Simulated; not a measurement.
# The stack of F-CC-F chair under H-CC-H chair, upper layer turned by 180° under a gate, part 3 of 4

Wanted: Fermi level and gate voltage of the stack of F-CC-F chair under H-CC-H chair, upper layer turned by 180° as it is charged.

Plane-wave DFT, LDA, built-in PAW.

So far. Step 8 (Gated layer, added electrons 10×10¹³ per cm²): Against the uncharged case this takes +9.00 V.

### 9. Gated layer, added electrons -10×10¹³ per cm²

Input file input.yaml:

```yaml
crystal:
  lattice:
    - [2.5303567268, 0.0, 0.0]
    - [-1.2651783634, 2.1913532061, 0.0]
    - [0.0, 0.0, 46.375453266]
  atoms:
    - { symbol: F, position: [0.6666666667, 0.3333333333, 0.4129339694] }
    - { symbol: C, position: [0.6666666667, 0.3333333333, 0.4421055963] }
    - { symbol: C, position: [0.3333333333, 0.6666666667, 0.452748648] }
    - { symbol: F, position: [0.3333333333, 0.6666666667, 0.4819579309] }
    - { symbol: H, position: [0.6666666667, 0.3333333333, 0.529336564] }
    - { symbol: C, position: [0.6666666667, 0.3333333333, 0.5533800778] }
    - { symbol: C, position: [0.0, 0.0, 0.5630177655] }
    - { symbol: H, position: [0.0, 0.0, 0.5870660306] }
  periodic: [true, true, false]
  symmetry: { detect: true }
total_charge: 0.055449
kpoints:
  mp_grid: { grid: [48, 48, 1] }
  band_path:
    path: [[0, 0, 0], [0.5, 0, 0], [0.33333333, 0.33333333, 0], [0, 0, 0]]
    npoints: 16
hamiltonian:
  xc: lda
scf:
  occupations: { method: fermi_dirac, width: 0.05 }
  convergence: { dr2_threshold: 1.0e-10 }
output:
  forces: true
  eigenvalues: true
  dos: { projected: true, e_range: [-3, 3], de: 0.01 }
  write_potential: true
  write_density: true
  volumetric_format: npy
  elf: true
external_charges:
  - { charge: 0, barrier: 10, axis: 3, height: 29.725, sigma: 0.25 }
  - { charge: -0.055449, axis: 3, height: 31.225, sigma: 0.5 }
```

On the command line:

```sh
$ dft run input.yaml --threads 4 --pin off --max-ram 6144MiB --backend cpu --events-out ev --progress --plain --runs-dir out
```

Numbers of over 12 decimals in the logs are rounded to 6 here.

The log of the run:

```text
[...]
Crystal: 8 atoms, lattice volume = 257.147 Å³
Basis set: ecut = 420 eV, 5093 PW (Γ)
Bands: 24, of which v1, the nominal top of the filled ones, is band 16 counted from 1 (15 counted from 0)
Symmetry: 6 space group operations
[...]
k-points: 217 of 2304 (time reversal used)
[...]
--- Band table (eV; the first three rows and the last of 217) ---
  k-point 0: bands = [... 12 lower, -11.2127, -10.8300, -8.5102, -8.5102, -8.1376, -3.6343, -3.5981, -3.5981, ... 4 higher]
  k-point 1: bands = [... 12 lower, -11.2251, -10.8250, -8.5608, -8.5319, -8.1099, -3.6304, -3.5839, -3.5658, ... 4 higher]
  k-point 2: bands = [... 12 lower, -11.2616, -10.8104, -8.7093, -8.5957, -8.0303, -3.6181, -3.5420, -3.4701, ... 4 higher]
  k-point 216: bands = [... 12 lower, -15.1917, -14.5826, -12.2978, -12.0940, -2.1899, -2.0725, -0.4631, -0.2696, ... 4 higher]
[key lines of the parts left out:]
SCF converged after 19 iterations
Free energy (F): -2588.659337 eV
Fermi energy:    -8.768031 eV
```

The job ended after 68 s (4 threads of Arm Neoverse V2, shared host; peak memory 1.3 GiB).

Against the uncharged case this takes -7.31 V.

### 10. The series together

This step: plane-wave DFT, LDA, built-in PAW; charging by gates.

The potential behind each gate is read from every run and counted from the uncharged case.

Voltage on the gate against the layer's Fermi level, from the uncharged case. Table of gate voltage by added electrons:

```tsv
added electrons (10¹³ per cm²)	gate voltage (V)
-10.00	-7.31
-3.00	-2.26
-1.00	-0.807
0.00	0
1.00	1.05
3.00	3.03
10.00	9.00
```

Charge step over voltage step between neighbouring densities. Total capacitance against added electrons:

```tsv
added electrons (10¹³ per cm²)	total capacitance (µF/cm²)
-6.50	2.22
-2.00	2.21
-0.50	1.99
0.50	1.53
2.00	1.62
6.50	1.88
```

Work function of the face away from the gate. Work function of the far face against added electrons:

```tsv
added electrons (1e13 /cm²)	work function of the far face (eV)
-10.00	5.35
-3.00	5.07
-1.00	4.96
0.00	4.85
1.00	4.74
3.00	4.69
10.00	4.66
```

By hand: 10¹³ electrons per cm² are 0.001 e/Å², which by Gauss's law end a field of 0.181 V/Å. At 10×10¹³ holes per cm² the field towards a gate is 1.810 V/Å, which over the 4 Å from the outer atoms would drop 7.24 V; the run needs 7.31 V.

### 11. Relaxing the charged layer, added electrons -10×10¹³ per cm²

This step: plane-wave DFT, LDA, built-in PAW.

The charged layer is pulled towards the gate and its bonds change, so the atoms are relaxed with one height held.

input.yaml, the sections that differ from step 9:

```yaml
kpoints:
  mp_grid: { grid: [24, 24, 1] }
scf:
  occupations: { method: fermi_dirac, width: 0.05 }
  convergence: { dr2_threshold: 1.0e-09 }
relax:
  f_tol: 0.003
  max_steps: 50
  constraints: [{ site: 4, fix: z }]
output:
  write_potential: true
  write_density: true
  volumetric_format: npy
# crystal, total_charge, hamiltonian, external_charges: as in step 9
```

The log of the run:

```text
[...]
Crystal: 8 atoms, lattice volume = 257.147 Å³
Basis set: ecut = 420 eV, 5093 PW (Γ)
Bands: 24, of which v1, the nominal top of the filled ones, is band 16 counted from 1 (15 counted from 0)
Symmetry: 6 space group operations
[...]
k-points: 61 of 576 (time reversal used)
[...]
SCF iter   1: F=—  HF=-2591.496307 eV  |F-HF|=—  |Δ(HF+E_count)|=         —  Δρ=6.22e-2  dr2=8.31e0  ethr=3.10e-3  ⟨swp⟩=13.4  Hψ=14152  notcnv=0  defer=27
[...]
SCF iter  18: F=-2588.659335 eV  HF=-2588.659335 eV  |F-HF|=4.78e-10  |Δ(HF+E_count)|=   1.32e-9  Δρ=3.50e-7  dr2=5.79e-10  ethr=3.13e-12  ⟨swp⟩=12.3  Hψ=11205  notcnv=0
SCF 1 converged in 18 iterations: F = -2588.659335 eV  dr2 = 5.79e-10
[...]
relax step   1: F+E_penalty+E_count = -2588.65933481 eV  Δ(F+E_penalty+E_count) = +0.000e0 eV  max|allowed force component| = 6.089e-1 eV/Å  Δτ_max = 0.0000 Å  (18 SCF iters, accepted)
[...]
SCF iter   9: F=-2588.664198 eV  HF=-2588.664198 eV  |F-HF|=4.96e-9  |Δ(HF+E_count)|=   4.18e-8  Δρ=6.98e-7  dr2=7.51e-10  ethr=3.13e-12  ⟨swp⟩=13.2  Hψ=12035  notcnv=0
SCF 2 converged in 9 iterations: F = -2588.664198 eV  dr2 = 7.51e-10
relax step   2: F+E_penalty+E_count = -2588.66419753 eV  Δ(F+E_penalty+E_count) = -4.863e-3 eV  max|allowed force component| = 8.666e-2 eV/Å  Δτ_max = 0.0182 Å  (9 SCF iters, accepted)
SCF iter   1: F=—  HF=-2588.664534 eV  |F-HF|=—  |Δ(HF+E_count)|=         —  Δρ=1.34e-3  dr2=9.84e-4  ethr=1.70e-5  ⟨swp⟩=3.1  Hψ=3804  notcnv=0  defer=167
[...]
SCF iter   8: F=-2588.664288 eV  HF=-2588.664288 eV  |F-HF|=1.11e-10  |Δ(HF+E_count)|=   1.39e-9  Δρ=7.46e-7  dr2=3.41e-10  ethr=3.13e-12  ⟨swp⟩=11.7  Hψ=12934  notcnv=0
SCF 3 converged in 8 iterations: F = -2588.664288 eV  dr2 = 3.41e-10
relax step   3: F+E_penalty+E_count = -2588.66428809 eV  Δ(F+E_penalty+E_count) = -9.056e-5 eV  max|allowed force component| = 1.653e-2 eV/Å  Δτ_max = 0.0054 Å  (8 SCF iters, accepted)
SCF iter   1: F=—  HF=-2588.664364 eV  |F-HF|=—  |Δ(HF+E_count)|=         —  Δρ=6.64e-4  dr2=2.42e-4  ethr=7.68e-6  ⟨swp⟩=2.7  Hψ=3749  notcnv=0  defer=167
[...]
SCF iter   8: F=-2588.664295 eV  HF=-2588.664295 eV  |F-HF|=3.32e-11  |Δ(HF+E_count)|=  3.08e-10  Δρ=3.81e-7  dr2=9.94e-11  ethr=3.13e-12  ⟨swp⟩=13.2  Hψ=11407  notcnv=0
SCF 4 converged in 8 iterations: F = -2588.664295 eV  dr2 = 9.94e-11
relax step   4: F+E_penalty+E_count = -2588.66429506 eV  Δ(F+E_penalty+E_count) = -6.967e-6 eV  max|allowed force component| = 7.739e-4 eV/Å  Δτ_max = 0.0027 Å  (8 SCF iters, accepted)
[...]
the band table was solved once a step of the walk had ended and its energy, with any forces and stress, was formed, with the checks that follow a solve (16303 applications of the Hamiltonian). They found nothing against the state; the energy, forces and stress were not computed again (output.eigenvalues in the input reference)
[...]
SCF converged after 8 iterations
Free energy (F): -2588.664295 eV
[...]
Internal energy: -2588.662249 eV  (E = F + TS)
E sigma→0 (E₀):  -2588.663272 eV
Entropy (-TS):   -0.002046 eV (-0.256 meV/atom)
Fermi energy:    -8.579826 eV
[...]
--- Forces (eV/Å), atoms and charges each counted from 1 ---
  atom   1  F     -0.00000000    -0.00000000     0.00043091
  atom   2  C      0.00000000     0.00000000    -0.00040434
  atom   3  C      0.00000000    -0.00000000     0.00036631
  atom   4  F      0.00000000     0.00000000    -0.00021907
  atom   5  H      0.00000000     0.00000000     0.05103318
  atom   6  C      0.00000000    -0.00000000     0.00018565
  atom   7  C     -0.00000000     0.00000000    -0.00077387
  atom   8  H     -0.00000000    -0.00000000     0.00051588
  external charge   1     0.00000000     0.00000000     0.00329336
  external charge   2     0.00000000     0.00000000    -0.05017351
  max |Σ_I F_I| component, the external charges' with the atoms': 4.25e-3 eV/Å
--- Band table (eV; the first three rows and the last of 61) ---
  k-point 0: bands = [... 12 lower, -11.2046, -10.8928, -8.3312, -8.3312, -8.1293, -3.6339, -3.5903, -3.5903, ... 4 higher]
  k-point 1: bands = [... 12 lower, -11.2535, -10.8732, -8.5317, -8.4168, -8.0219, -3.6132, -3.5385, -3.4624, ... 4 higher]
  k-point 2: bands = [... 12 lower, -11.3874, -10.8186, -9.0881, -8.6548, -7.7479, -3.5632, -3.3787, -3.0978, ... 4 higher]
  k-point 60: bands = [... 12 lower, -15.1846, -14.5751, -12.2624, -12.0830, -2.1827, -2.0632, -0.4560, -0.3165, ... 4 higher]
--- Relaxed structure (4 steps of the walk, 4 accepted, 0 SCFs on fresh bases) ---
  F+E_penalty+E_count = -2588.66429506 eV   max|allowed force component| = 7.739e-4 eV/Å
  cell:  # Å, volume = 257.1475 Å³
    - [2.530357, 0.0, 0.0]
    - [-1.265178, 2.191353, 0.0]
    - [0.0, 0.0, 46.375453266]
  atoms:
    - { symbol: F, position: [0.666667, 0.333333, 0.413239] }
    - { symbol: C, position: [0.666667, 0.333333, 0.442408] }
    - { symbol: C, position: [0.333333, 0.666667, 0.453053] }
    - { symbol: F, position: [0.333333, 0.666667, 0.482261] }
    - { symbol: H, position: [0.666667, 0.333333, 0.529336564] }
    - { symbol: C, position: [0.666667, 0.333333, 0.553406] }
    - { symbol: C, position: [-2.291642641562406e-17, -1.8503717076008887e-17, 0.563420] }
    - { symbol: H, position: [-2.3034810849801653e-17, -1.850371707600889e-17, 0.587381] }
```

Wall time 36 s (4 threads); peak memory 0.65 GiB.

Relaxation path:

```tsv
step	energy less that of the first step (eV)	largest force component (eV/Å)
1	0.0000	0.6089
2	-0.0049	0.0867
3	-0.0050	0.0165
4	-0.0050	0.0008
```

Forces are held to the 6 operations that the run works with; a distortion that breaks them can't arise in this run.

The atoms that moved most (Å):

```tsv
atom	dx	dy	dz	length
C7	0.000	0.000	0.019	0.019
H8	0.000	0.000	0.015	0.015
F1	0.000	0.000	0.014	0.014
C3	0.000	0.000	0.014	0.014
F4	0.000	0.000	0.014	0.014
C2	0.000	0.000	0.014	0.014
```

Final coordinates:

```cif
data_structure
_symmetry_space_group_name_H-M 'P 1'
_symmetry_Int_Tables_number 1
_cell_length_a 2.5304
_cell_length_b 2.5304
_cell_length_c 46.3755
_cell_angle_alpha 90.000
_cell_angle_beta 90.000
_cell_angle_gamma 120.000
_cell_volume 257.15
loop_
_atom_site_label
_atom_site_type_symbol
_atom_site_fract_x
_atom_site_fract_y
_atom_site_fract_z
_atom_site_occupancy
F1 F 0.66667 0.33333 0.41324 1
C2 C 0.66667 0.33333 0.44241 1
C3 C 0.33333 0.66667 0.45305 1
F4 F 0.33333 0.66667 0.48226 1
H5 H 0.66667 0.33333 0.52934 1
C6 C 0.66667 0.33333 0.55341 1
C7 C 0.00000 0.00000 0.56342 1
H8 H 0.00000 0.00000 0.58738 1
```

Numbers from this step:

* energy at zero smearing: -2588.6633 eV
* potential beyond the upper barrier and gate, less the barrier, from the Fermi level: 11.99 eV

The relaxation took 4 steps and lowered the energy by 0.0050 eV; the largest force on the free atoms ends at 7.7e-4 eV/Å.

### 12. Relaxing the charged layer, added electrons 10×10¹³ per cm²

Changes to input.yaml since step 11:

```diff
@@ -16,3 +16,3 @@
   symmetry: { detect: true }
-total_charge: 0.055449
+total_charge: -0.055449
 kpoints:
@@ -30,3 +30,3 @@
   - { charge: 0, barrier: 10, axis: 3, height: 29.725, sigma: 0.25 }
-  - { charge: -0.055449, axis: 3, height: 31.225, sigma: 0.5 }
+  - { charge: 0.055449, axis: 3, height: 31.225, sigma: 0.5 }
 output:
```

The log of the run:

```text
[...]
Crystal: 8 atoms, lattice volume = 257.147 Å³
Basis set: ecut = 420 eV, 5093 PW (Γ)
Bands: 25, of which v1, the nominal top of the filled ones, is band 16 counted from 1 (15 counted from 0)
Symmetry: 6 space group operations
[...]
k-points: 61 of 576 (time reversal used)
[...]
SCF iter   1: F=—  HF=-2591.877051 eV  |F-HF|=—  |Δ(HF+E_count)|=         —  Δρ=6.23e-2  dr2=7.61e0  ethr=3.10e-3  ⟨swp⟩=12.5  Hψ=12858  notcnv=0  defer=25
[...]
SCF iter  12: F=-2589.136275 eV  HF=-2589.136275 eV  |F-HF|=4.53e-10  |Δ(HF+E_count)|=   4.97e-8  Δρ=4.95e-7  dr2=4.86e-10  ethr=3.12e-12  ⟨swp⟩=10.1  Hψ=12601  notcnv=0
SCF 1 converged in 12 iterations: F = -2589.136275 eV  dr2 = 4.86e-10
[...]
relax step   1: F+E_penalty+E_count = -2589.13627498 eV  Δ(F+E_penalty+E_count) = +0.000e0 eV  max|allowed force component| = 6.875e-1 eV/Å  Δτ_max = 0.0000 Å  (12 SCF iters, accepted)
[...]
SCF iter  10: F=-2589.145538 eV  HF=-2589.145538 eV  |F-HF|=1.61e-10  |Δ(HF+E_count)|=   1.32e-8  Δρ=2.04e-7  dr2=9.11e-11  ethr=3.12e-12  ⟨swp⟩=11.0  Hψ=10374  notcnv=0
SCF 2 converged in 10 iterations: F = -2589.145538 eV  dr2 = 9.11e-11
relax step   2: F+E_penalty+E_count = -2589.14553764 eV  Δ(F+E_penalty+E_count) = -9.263e-3 eV  max|allowed force component| = 4.213e-1 eV/Å  Δτ_max = 0.1273 Å  (10 SCF iters, accepted)
[...]
SCF iter  10: F=-2589.148397 eV  HF=-2589.148397 eV  |F-HF|=7.18e-10  |Δ(HF+E_count)|=   1.97e-8  Δρ=3.95e-7  dr2=3.88e-10  ethr=3.12e-12  ⟨swp⟩=11.4  Hψ=10822  notcnv=0
SCF 3 converged in 10 iterations: F = -2589.148397 eV  dr2 = 3.88e-10
relax step   3: F+E_penalty+E_count = -2589.14839693 eV  Δ(F+E_penalty+E_count) = -2.859e-3 eV  max|allowed force component| = 4.759e-2 eV/Å  Δτ_max = 0.1341 Å  (10 SCF iters, accepted)
[...]
relax step   4: F+E_penalty+E_count = -2589.14905619 eV  Δ(F+E_penalty+E_count) = -6.593e-4 eV  max|allowed force component| = 3.098e-2 eV/Å  Δτ_max = 0.0559 Å  (9 SCF iters, accepted)
[...]
relax step   5: F+E_penalty+E_count = -2589.14906932 eV  Δ(F+E_penalty+E_count) = -1.313e-5 eV  max|allowed force component| = 3.724e-3 eV/Å  Δτ_max = 0.0046 Å  (7 SCF iters, accepted)
SCF iter   1: F=—  HF=-2589.149083 eV  |F-HF|=—  |Δ(HF+E_count)|=         —  Δρ=8.37e-5  dr2=3.78e-6  ethr=1.14e-7  ⟨swp⟩=2.0  Hψ=3364  notcnv=0  defer=194
[...]
SCF iter   5: F=-2589.149070 eV  HF=-2589.149070 eV  |F-HF|=4.50e-10  |Δ(HF+E_count)|=   2.47e-9  Δρ=4.75e-7  dr2=9.85e-10  ethr=3.12e-12  ⟨swp⟩=12.5  Hψ=11720  notcnv=0
SCF 6 converged in 5 iterations: F = -2589.149070 eV  dr2 = 9.85e-10
relax step   6: F+E_penalty+E_count = -2589.14906970 eV  Δ(F+E_penalty+E_count) = -3.838e-7 eV  max|allowed force component| = 7.736e-4 eV/Å  Δτ_max = 0.0004 Å  (5 SCF iters, accepted)
[...]
SCF converged after 5 iterations
Free energy (F): -2589.149070 eV
[...]
Internal energy: -2589.147772 eV  (E = F + TS)
E sigma→0 (E₀):  -2589.148421 eV
Entropy (-TS):   -0.001298 eV (-0.162 meV/atom)
Fermi energy:    -0.456723 eV
[...]
--- Forces (eV/Å), atoms and charges each counted from 1 ---
  atom   1  F      0.00000000    -0.00000000     0.00077364
  atom   2  C      0.00000000     0.00000000    -0.00019132
  atom   3  C      0.00000000    -0.00000000    -0.00051802
  atom   4  F      0.00000000     0.00000000    -0.00006636
  atom   5  H      0.00000000     0.00000000     0.02497106
  atom   6  C      0.00000000    -0.00000000    -0.00000878
  atom   7  C      0.00000000     0.00000000     0.00029266
  atom   8  H     -0.00000000    -0.00000000    -0.00020545
  external charge   1     0.00000000     0.00000000     0.02388131
  external charge   2     0.00000000     0.00000000    -0.05013605
  max |Σ_I F_I| component, the external charges' with the atoms': 1.21e-3 eV/Å
--- Band table (eV; the first three rows and the last of 61) ---
  k-point 0: bands = [... 12 lower, -3.7761, -3.7761, -3.0715, -3.0715, -0.8422, 0.2682, 3.9284, 3.9284, ... 5 higher]
  k-point 1: bands = [... 12 lower, -3.9061, -3.8247, -3.2711, -3.1572, -0.7391, 0.3113, 3.9348, 4.0577, ... 5 higher]
  k-point 2: bands = [... 12 lower, -4.2518, -3.9577, -3.8252, -3.3954, -0.4745, 0.4358, 3.9658, 4.2540, ... 5 higher]
  k-point 60: bands = [... 12 lower, -7.5489, -7.1362, -7.0111, -6.7043, 4.5123, 5.1948, 5.3882, 6.5865, ... 5 higher]
--- Relaxed structure (6 steps of the walk, 6 accepted, 0 SCFs on fresh bases) ---
  F+E_penalty+E_count = -2589.14906970 eV   max|allowed force component| = 7.736e-4 eV/Å
  cell:  # Å, volume = 257.1475 Å³
    - [2.530357, 0.0, 0.0]
    - [-1.265178, 2.191353, 0.0]
    - [0.0, 0.0, 46.375453266]
  atoms:
    - { symbol: F, position: [0.666667, 0.333333, 0.417202] }
    - { symbol: C, position: [0.666667, 0.333333, 0.446481] }
    - { symbol: C, position: [0.333333, 0.666667, 0.456877] }
    - { symbol: F, position: [0.333333, 0.666667, 0.486474] }
    - { symbol: H, position: [0.666667, 0.333333, 0.529336564] }
    - { symbol: C, position: [0.666667, 0.333333, 0.553328] }
    - { symbol: C, position: [-2.6172852547943363e-17, -1.8503717076008897e-17, 0.562929] }
    - { symbol: H, position: [-2.5927075126960106e-17, -1.8503717076008893e-17, 0.587159] }
```

It took 46 s on 4 threads; peak memory 0.66 GiB.

Relaxation path:

```tsv
step	energy less that of the first step (eV)	largest force component (eV/Å)
1	0.0000	0.6875
2	-0.0093	0.4213
3	-0.0121	0.0476
4	-0.0128	0.0310
5	-0.0128	0.0037
6	-0.0128	0.0008
```

The run keeps the 6 symmetry operations that it works with, so distortions that break them were not tested.

The atoms that moved most (Å):

```tsv
atom	dx	dy	dz	length
F4	0.000	0.000	0.209	0.209
C2	0.000	0.000	0.203	0.203
F1	0.000	0.000	0.198	0.198
C3	0.000	0.000	0.191	0.191
```

Final coordinates:

```xyz
8
Lattice="2.5304 0.0000 0.0000 -1.2652 2.1914 0.0000 0.0000 0.0000 46.3755" Properties=species:S:1:pos:R:3
F     1.2652    0.7305   19.3479
C     1.2652    0.7305   20.7058
C     0.0000    1.4609   21.1879
F     0.0000    1.4609   22.5604
H     1.2652    0.7305   24.5482
C     1.2652    0.7305   25.6609
C     0.0000    0.0000   26.1061
H     0.0000    0.0000   27.2298
```

Numbers from this step:

```
energy at zero smearing                                                             : -2589.1484 eV
potential beyond the upper barrier and gate, less the barrier, from the Fermi level : -3.853 eV
```

The relaxation took 6 steps and lowered the energy by 0.013 eV; the largest force on the free atoms ends at 7.7e-4 eV/Å.

(Part 3 of 4 ends here.)

[Logs are printed without paths, hosts, clocks, repeated set-up lines and the standing remarks that a program may print on its own settings, such as how far it seeks lower states.]

[Hosts, paths, dates, database ids (printed as entryN), source tags and the programs' standing remarks are cut or masked in the printed files.]

[Maps of the electrostatic potential energy from the program leave out the sawtooth potential of an applied field or a dipole correction, so their vacuum need not be flat; planar profiles and work functions include it.]
